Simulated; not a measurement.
# A ladder of settings on liquid Al at 1500 K (239 atoms), part 3 of 3

One fixed geometry of liquid Al at 1500 K (239 atoms) is solved on a ladder of settings. A setting counts as converged where the r.m.s. difference of forces stays under 1 % of the r.m.s. force.

Kohn-Sham DFT, PBE, PAW (set soft_2), plane waves.

The cell: 239 Al. The network of bonds at the start is that of the classical potential that made the cell. The Brillouin zone is sampled at Γ only, in a cell whose shortest periodic width is 17 Å.

So far. Step 9 (Cutoff 300 eV): Forces differ from the reference by 12 meV/Å r.m.s., 1.3 % of their size, over a tolerance of 1 %; the energy by +30 meV/atom and the pressure by +0.23 GPa. The setting is coarser than the default on purpose. Step 10 (Support functions high): Forces differ from the reference by 0.21 meV/Å r.m.s., 0.022 % of their size, well within a tolerance of 1 %; the energy by -0.60 meV/atom.

## (11) Another setting: basis.ecutrho_ratio = 8

Changed here: basis.ecutrho_ratio = 8.

This step: Kohn-Sham DFT, PBE, PAW (set soft_2), plane waves.

Contents of input.yaml:

```yaml
crystal:
  lattice:
    - [16.80831, 0.0, 0.0]
    - [0.0, 16.80831, 0.0]
    - [0.0, 0.0, 16.80831]
  atoms:
    [... the 239 atom lines of step 2 ...]
kpoints:
  mp_grid: { grid: [1, 1, 1] }
hamiltonian:
  xc: pbe
scf:
  occupations: { method: cold, width: 0.15 }
output:
  forces: true
  stress: true
  populations: true
  dos:
    method: { smearing: { sigma: 0.1 } }
    de: 0.1
    projected: { site_lists: { Al: [Al] } }
  eigenvalues: true
basis:
  ecutrho_ratio: 8
```

Launch:

```bash
> dft run input.yaml --threads 4 --pin off --max-ram 15872MiB --backend cpu --events-out ev --progress --plain --runs-dir out
```

Numbers of over 12 decimals in the logs are rounded to 6 here.

Log:

```text
[...]
Crystal: 239 atoms, lattice volume = 4748.672 Å³
Basis set: ecut = 420 eV, 92589 PW (Γ), exchange–correlation on 320×320×320 points (8 copies of the dense FFT grid, shifted against one another)
Bands: 598, of which v1, the nominal top of the filled ones, is band 359 counted from 1 (358 counted from 0)
Symmetry: 1 space group operations
[...]
k-points: 1
[...]
SCF iter   1: F=—  HF=-128366.381727 eV  |F-HF|=—  |Δ(HF+E_count)|=         —  Δρ=2.38e-3  dr2=1.56e0  ethr=1.77e-3  ⟨swp⟩=7.0  Hψ=3589  notcnv=0
[...]
SCF iter   8: F=—  HF=-128366.241417 eV  |F-HF|=—  |Δ(HF+E_count)|=   4.57e-7  S|Δr|=    0.00e0  Δρ=8.78e-7  dr2=1.62e-7  ethr=1.68e-10  ⟨swp⟩=2.0  Hψ=626  notcnv=0
SCF iter   9: F=-128366.241417 eV  HF=-128366.241417 eV  |F-HF|=3.14e-9  |Δ(HF+E_count)|=   8.54e-8  S|Δr|=    0.00e0  Δρ=3.29e-7  dr2=3.03e-8  ethr=1.39e-11  ⟨swp⟩=15.0  Hψ=3282  notcnv=0
SCF 1 converged in 9 iterations: F = -128366.241417 eV  dr2 = 3.03e-8
[...]
SCF converged after 9 iterations
[...]
Free energy (F): -128366.241417 eV
[...]
Internal energy: -128366.200924 eV  (E = F + TS)
E sigma→0 (E₀):  -128366.227919 eV
Entropy (-TS):   -0.040493 eV (-0.169 meV/atom)
Fermi energy:    5.862968 eV
[...]
Σ components = -128366.241417   (vs F -128366.241417, Δ=0.00e0)
--- Forces (eV/Å), atoms counted from 1 ---
  atom   1  Al    -0.37348854     0.38146815     0.86543982
  atom   2  Al    -0.19935060     0.67855355    -0.23469917
  atom   3  Al     1.13322305     0.17742257    -0.79921575
  atom   4  Al     1.01979821     0.78581926    -0.19068782
[...]
atom 239  Al    -1.24096246     0.78299611     0.07499306
  max |Σ_I F_I| component: 1.25e-5 eV/Å
--- Stress (GPa, compression-positive) ---
        0.878396      -0.228986       0.414759
       -0.228986       2.703844      -0.005780
        0.414759      -0.005780       1.966563
  P = ⅓ Tr σ = 1.8496 GPa (18.496 kbar)
--- Band table (eV) ---
[...]
--- Löwdin populations: 239 sites ---
  site symbol       q [e]
     0     Al      2.9261
     1     Al      2.9513
     2     Al      2.9223
[...]
238     Al      3.0164
  spilling = 0.012311 (of n_electrons = 717.000000)
```

The job ended after 2.7 min (4 threads of Arm Neoverse V2, shared host; peak memory 8.5 GiB; 10 min of CPU time).

Forces differ from the reference by 0.001 meV/Å r.m.s., 1.0e-4 % of their size. The change had no effect here: energy, forces and cycles are those of the reference.

## (12) All settings compared

Each row is set against the plane-wave reference (Kohn-Sham DFT, PBE, PAW (set soft_2), plane waves; r.m.s. force component 0.983 eV/Å). Energies are set beside the reference only for runs with its functional, potentials and electron count. The program adds a Pulay correction for the finite basis to its stress, so pressure follows the cutoff otherwise than in a code without one. Times are for 4 threads of Arm Neoverse V2, shared host. The reference's time includes grids, which some other runs skip.

```tsv
run	Δ force, r.m.s. (meV/Å)	share of r.m.s. force (%)	Δ energy (meV/atom)	Δ pressure (GPa)	cycles	time	host memory (GiB)
reference	-	-	-	-	9	2.4 min	6.8
spin polarised §	0.004	4.0e-4	0	0	14	5.7 min	11
cutoff 200 eV	106	10.8	258	2.11	10	50 s	2.6
support functions medium	0.322	0.0327	-0.601	-0.0023	12	2.8 min	5.1
functional BLYP	97.2	9.89	-	3.30	10	2.3 min	6.8
functional r2SCAN (500 eV)	51.7	5.25	-	-1.38	8	4.7 min	13
dispersion D4 ‡	35.6	3.62	-	-2.19	9	2.5 min	6.8
cutoff 300 eV	12.4	1.26	29.7	0.226	9	92 s	4.3
support functions high	0.215	0.0219	-0.603	-0.0038	18	11 min	11
basis.ecutrho_ratio = 8	0.001	1.0e-4	-6.0e-4	0	9	2.7 min	8.5
```

‡ The program warns that the dispersion model switches parameters near this geometry, so part of these differences may be an artefact. § No starting moments were typed, so this run doesn't test for magnetism.

## (13) What the reference run shows

The comparisons rest on this run, so its electronic structure is set out here.

Neighbours are counted within 3.73 Å (Al-Al).

Length of the force by element and coordination:

```tsv
element	coordination	atoms	mean length of the force (eV/Å)	spread	least	most
Al	all	239	1.44	0.908	0.159	5.69
Al	8	7	1.25	0.710	0.314	2.48
Al	9	24	1.38	0.837	0.453	4.22
Al	10	50	1.38	0.787	0.172	3.04
Al	11	71	1.41	0.761	0.196	3.66
Al	12	55	1.55	1.00	0.159	4.34
Al	13	27	1.53	1.13	0.354	5.69
Al	14	5	1.35	1.67	0.294	4.67
```

The mean of these charges, 0.037 e, is only the charge that the projection spills.

Löwdin charges by element and coordination (they lack the spilled electrons, 0.037 e an atom on average):

```tsv
element	coordination	atoms	mean charge (e)	spread	least	most
Al	all	239	0.0369	0.0565	-0.144	0.176
Al	8	7	0.0267	0.0656	-0.0779	0.139
Al	9	24	4.0e-4	0.044	-0.0607	0.119
Al	10	50	0.0105	0.0665	-0.144	0.138
Al	11	71	0.0364	0.048	-0.0941	0.132
Al	12	55	0.0554	0.0437	-0.0589	0.151
Al	13	27	0.073	0.044	-0.0298	0.176
Al	14	5	0.101	0.023	0.06	0.127
```

Density of states as counts of states in windows of 0.5 eV (from the Fermi level), total and the larger projections:

```tsv
from (eV)	to (eV)	total	Al p	Al s
-10	-9.5	10.3	3.9	6.3
-9.5	-9	16.4	7.6	8.8
-9	-8.5	16.5	8.4	8.1
-8.5	-8	17.0	9.5	7.5
-8	-7.5	27.1	15.9	11.1
-7.5	-7	32.1	19.2	12.7
-7	-6.5	28.5	17.4	11.0
-6.5	-6	20.6	12.6	7.9
-6	-5.5	33.3	20.4	12.7
-5.5	-5	41.1	25.7	15.2
-5	-4.5	40.6	26.0	14.3
-4.5	-4	38.2	25.3	12.6
-4	-3.5	37.3	25.4	11.6
-3.5	-3	44.8	31.6	12.8
-3	-2.5	51.9	38.1	13.3
-2.5	-2	39.3	29.7	9.1
-2	-1.5	39.1	29.5	9.0
-1.5	-1	60.6	43.9	15.5
-1	-0.5	57.5	41.2	14.8
-0.5	0	57.7	41.4	14.3
0	0.5	57.1	40.3	14.4
0.5	1	59.9	41.9	15.0
1	1.5	53.8	37.2	13.1
1.5	2	44.3	31.2	9.7
2	2.5	52.6	37.4	10.5
2.5	3	66.8	46.7	13.4
```

Between -11 and -10 eV lie 3 more states.

The levels nearest the highest filled one (over half full), pooled over k-points and spins:

```tsv
level less the highest filled one (eV)	occupation
-0.0739	1.84
-0.0575	1.72
-0.0385	1.55
-0.0342	1.51
-0.0173	1.35
0	1.18
0.0177	0.998
0.0268	0.911
0.0554	0.653
0.063	0.592
0.0805	0.464
0.115	0.268
```

Valence density in the ab plane at fractional z = 0.083, with atoms of Al within 0.2 Å of it. It is the smooth field of the valence electrons, not physical close to the nuclei.

Values in e/Å³, 13 rows by 16 columns, each cell a mean:
```
0.07 0.14 0.14 0.16 0.18 0.18 0.20 0.17 0.15 0.07 0.06 0.11 0.13 0.18 0.18 0.10
0.13 0.11 0.16 0.13 0.10 0.13 0.15 0.17 0.17 0.15 0.20 0.13 0.16 0.16 0.21 0.17
0.15 0.14 0.13 0.20 0.17 0.17 0.22 0.19 0.15 0.15 0.17 0.17 0.29 0.17 0.18 0.12
0.10 0.14 0.21 0.18 0.19 0.18 0.14 0.10 0.08 0.13 0.15 0.16 0.17 0.15 0.20 0.18
0.17 0.16 0.17 0.22 0.12 0.14 0.07 0.09 0.12 0.17 0.17 0.13 0.09 0.12 0.17 0.12
0.13 0.14 0.15 0.13 0.18 0.18 0.09 0.16 0.16 0.15 0.20 0.14 0.14 0.15 0.17 0.17
0.18 0.15 0.15 0.14 0.14 0.16 0.12 0.16 0.14 0.18 0.23 0.16 0.14 0.21 0.17 0.20
0.17 0.15 0.19 0.14 0.07 0.07 0.12 0.13 0.16 0.19 0.23 0.20 0.15 0.15 0.16 0.18
0.15 0.18 0.20 0.13 0.09 0.13 0.13 0.12 0.11 0.12 0.18 0.25 0.12 0.14 0.11 0.14
0.20 0.26 0.22 0.19 0.19 0.11 0.14 0.07 0.08 0.14 0.16 0.16 0.14 0.09 0.04 0.10
0.15 0.21 0.17 0.11 0.16 0.19 0.12 0.13 0.15 0.16 0.14 0.13 0.10 0.08 0.09 0.09
0.18 0.12 0.08 0.09 0.13 0.14 0.11 0.12 0.09 0.05 0.07 0.13 0.14 0.13 0.15 0.15
0.09 0.13 0.18 0.15 0.20 0.24 0.18 0.14 0.12 0.03 0.06 0.12 0.14 0.15 0.19 0.14
```
Columns run along a (16.8 Å), rows up along b (16.8 Å). Atoms in or near the plane, at fractional coordinates: Al at (0.93, 0.09), Al at (0.74, 0.04), Al at (0.81, 0.74), Al at (0.30, 0.09), Al at (0.99, 0.34), Al at (0.78, 0.33), Al at (0.48, 0.40), Al at (0.97, 0.81), Al at (0.16, 0.79), Al at (0.33, 0.26), Al at (0.71, 0.84), Al at (0.28, 0.64), Al at (0.94, 0.64).

Electrostatic potential energy in the ab plane at fractional z = 0.083, with atoms of Al within 0.2 Å of it. With pseudopotentials it is smooth inside the atoms' cores, unlike the true potential.

Ten even steps from '0' (-12 eV) to '9' (9 eV), each cell a mean:
```
9999850241068741014774112589999999876688752126899
9999873111478852125888888876789999888999741025899
7899998878899998888888887301016874222589877677766
1489986445789999999888887104204740352068999884121
0288850130168777887545788743358862121354557872044
4799861121378777775323689999999988777402302787433
8999986556888778888767899999986446788402312787777
6898532358863222589999999999861000488865467741212
4886013016730340179999888889873113689999998711530
7997411147863222589998766789987778899888999853224
9999887789998877778999877789864336888666788777788
8888987545789986557899988999740003788767764213688
8788872021158987778998766789875346899999862001588
8889872021168999999973121158886323688989886556788
2368987656789999999971143038884000265333578998742
4117888878999998889986433579987534650253048998303
2147885222588852224789999999988778873121168998621
7777651010168601530489999999741124788767899999987
8742344323588842113689877888500301689999999999999
9865578888999877678998754578752235899999999998889
8888899999997311247999876789999899999999998631126
7888899999984035106899988999999998743357998205511
8998898888987411147886434789999986114304888621125
9999974212588875567861010279999997202115888777889
```
Columns run along a (16.8 Å; values clipped at the 3rd and 97th percentile), rows up along b (16.8 Å). Atoms in or near the plane, at fractional coordinates: Al at (0.93, 0.09), Al at (0.74, 0.04), Al at (0.81, 0.74), Al at (0.30, 0.09), Al at (0.99, 0.34), Al at (0.78, 0.33), Al at (0.48, 0.40), Al at (0.97, 0.81), Al at (0.16, 0.79), Al at (0.33, 0.26), Al at (0.71, 0.84), Al at (0.28, 0.64), Al at (0.94, 0.64).

Löwdin charges run from -0.14 to +0.18 e, about a mean that is the spilled charge alone. Among metals such projection charges depend strongly on the orbitals used and are no measure of ionicity. Within 0.4 eV of the Fermi level the largest share is Al p (74 % of the projected weight).

## (14) Local order

Bonds and neighbours are counted at the geometry of the runs.

Density 2.25 g/cm³, 19.87 Å³ an atom.

Pair distribution function in bins of 0.1 Å:

```tsv
r (Å)	total
2.05	0.00
2.15	0.06
2.25	0.23
2.35	0.65
2.45	1.07
2.55	1.65
2.65	2.11
2.75	1.92
2.85	2.27
2.95	1.93
3.05	1.69
3.15	1.48
3.25	1.29
3.35	0.94
3.45	0.83
3.55	0.87
3.65	0.71
3.75	0.54
3.85	0.78
3.95	0.66
4.05	0.73
4.15	0.77
4.25	0.77
4.35	0.82
4.45	0.75
4.55	1.07
4.65	0.81
4.75	1.04
4.85	1.04
4.95	1.18
5.05	1.26
5.15	1.13
5.25	1.21
5.35	1.16
5.45	1.02
5.55	1.12
5.65	1.11
5.75	0.98
5.85	1.05
5.95	0.94
6.05	1.02
6.15	0.91
6.25	0.94
6.35	1.02
```

Bonds by pair of elements; cutoffs follow the first minimum of g(r), held within bounds set by covalent radii, and pairs that aren't listed don't count as bonded:

```tsv
pair A-B	cutoff (Å)	bonds	mean length (Å)	spread (Å)	shortest (Å)	B about A	A about B
Al-Al	3.73	1317	3.02	0.36	2.15	11.0	11.0
```

How many atoms have how many bonded neighbours:

```tsv
element	mean	8	9	10	11	12	13	14
Al	11.0	7	24	50	71	55	27	5
```

With the cutoffs above, 30 % of Al atoms have 11 bonded neighbours.

A closer look about Al234, which has 9 bonded neighbours where the commonest count for Al is 11: 10 atoms, nearest first, numbered in the order of the input, with positions taken from that point.

```tsv
atom	x	y	z	distance (Å)	bonds	Löwdin charge (e)	Fx	Fy	Fz (eV/Å)
Al234	0.00	0.00	0.00	0.00	9	-0.02	0.50	-0.06	0.60
Al190	0.19	-1.38	-2.10	2.52	9	0.12	-0.08	-0.61	-0.76
Al27	0.25	2.45	0.57	2.53	12	0.06	0.61	0.71	0.10
Al224	-2.09	1.43	-0.61	2.60	10	0.03	-1.92	-1.83	1.24
Al73	1.26	-1.94	1.26	2.64	11	-0.03	1.39	-0.27	-1.36
Al44	-2.16	-1.53	-0.19	2.66	13	0.18	-0.47	-0.35	-0.09
Al162	-0.40	-1.09	2.65	2.90	10	0.04	-1.84	0.90	1.58
Al63	1.70	1.16	2.19	3.00	11	0.06	-0.27	-1.00	0.01
Al97	2.94	1.12	-0.26	3.16	11	0.05	-0.96	0.13	-0.07
Al129	-2.36	1.03	2.05	3.29	10	-0.01	0.08	-1.41	0.23
```

The column of bonds counts only the pairs Al-Al within 3.73 Å; other neighbours, such as metal atoms beside each other in a compound, aren't counted, and periodic images can show an atom twice.

## (15) What came out

```json
{"free energy per atom": "-537.0972 eV/atom", "pressure": "1.85 GPa", "r.m.s. force component": "0.9834 eV/Å", "wall time of the 10 DFT runs": "36 min"}
```

No finished run tests a higher cutoff or a denser k-mesh on its own, so convergence there is open, and in a cell without a clear gap sampling can be the largest error. Of the numerical variants, support functions high (0.022 %) and support functions medium (0.033 %) stay within 1 % of the reference; cutoff 300 eV (1.3 %) and cutoff 200 eV (11 %) lie over 1 %. Dispersion D4 (3.6 %) is in doubt, since the dispersion model switches parameters near this geometry. Basis.ecutrho_ratio = 8 had no effect here: forces stay within 0.002 meV/Å and the energy within 0.002 meV/atom. Among the changes of functional, dispersion, potentials or spin set against this reference that can be judged, functional BLYP moves the forces most, by 97 meV/Å r.m.s. (9.9 %). Left aside here: spin polarised (0.004 meV/Å) and dispersion D4 (36 meV/Å). Differences between support functions and plane waves include what basis error the plane-wave run still has.

18 levels are partly filled, by over 2 % (at Γ alone), as in a metal. With the cutoffs above, 30 % of Al atoms have 11 bonded neighbours.

What to keep in mind: In the spin-polarised runs the search for a state of lower energy was switched off. The force components of 0.98 eV/Å r.m.s. come partly from thermal motion and partly from the difference between the classical potential and DFT. The pressure of 1.8 GPa is that of one thermal frame, in which the classical model's bond lengths enter as well as the volume, without the kinetic term.

[Logs are printed without paths, hosts, clocks, repeated set-up lines and the standing remarks that a program may print on its own settings, such as how far it seeks lower states.]

[Hosts, paths, dates, database ids (printed as entryN), source tags and the programs' standing remarks are cut or masked in the printed files.]
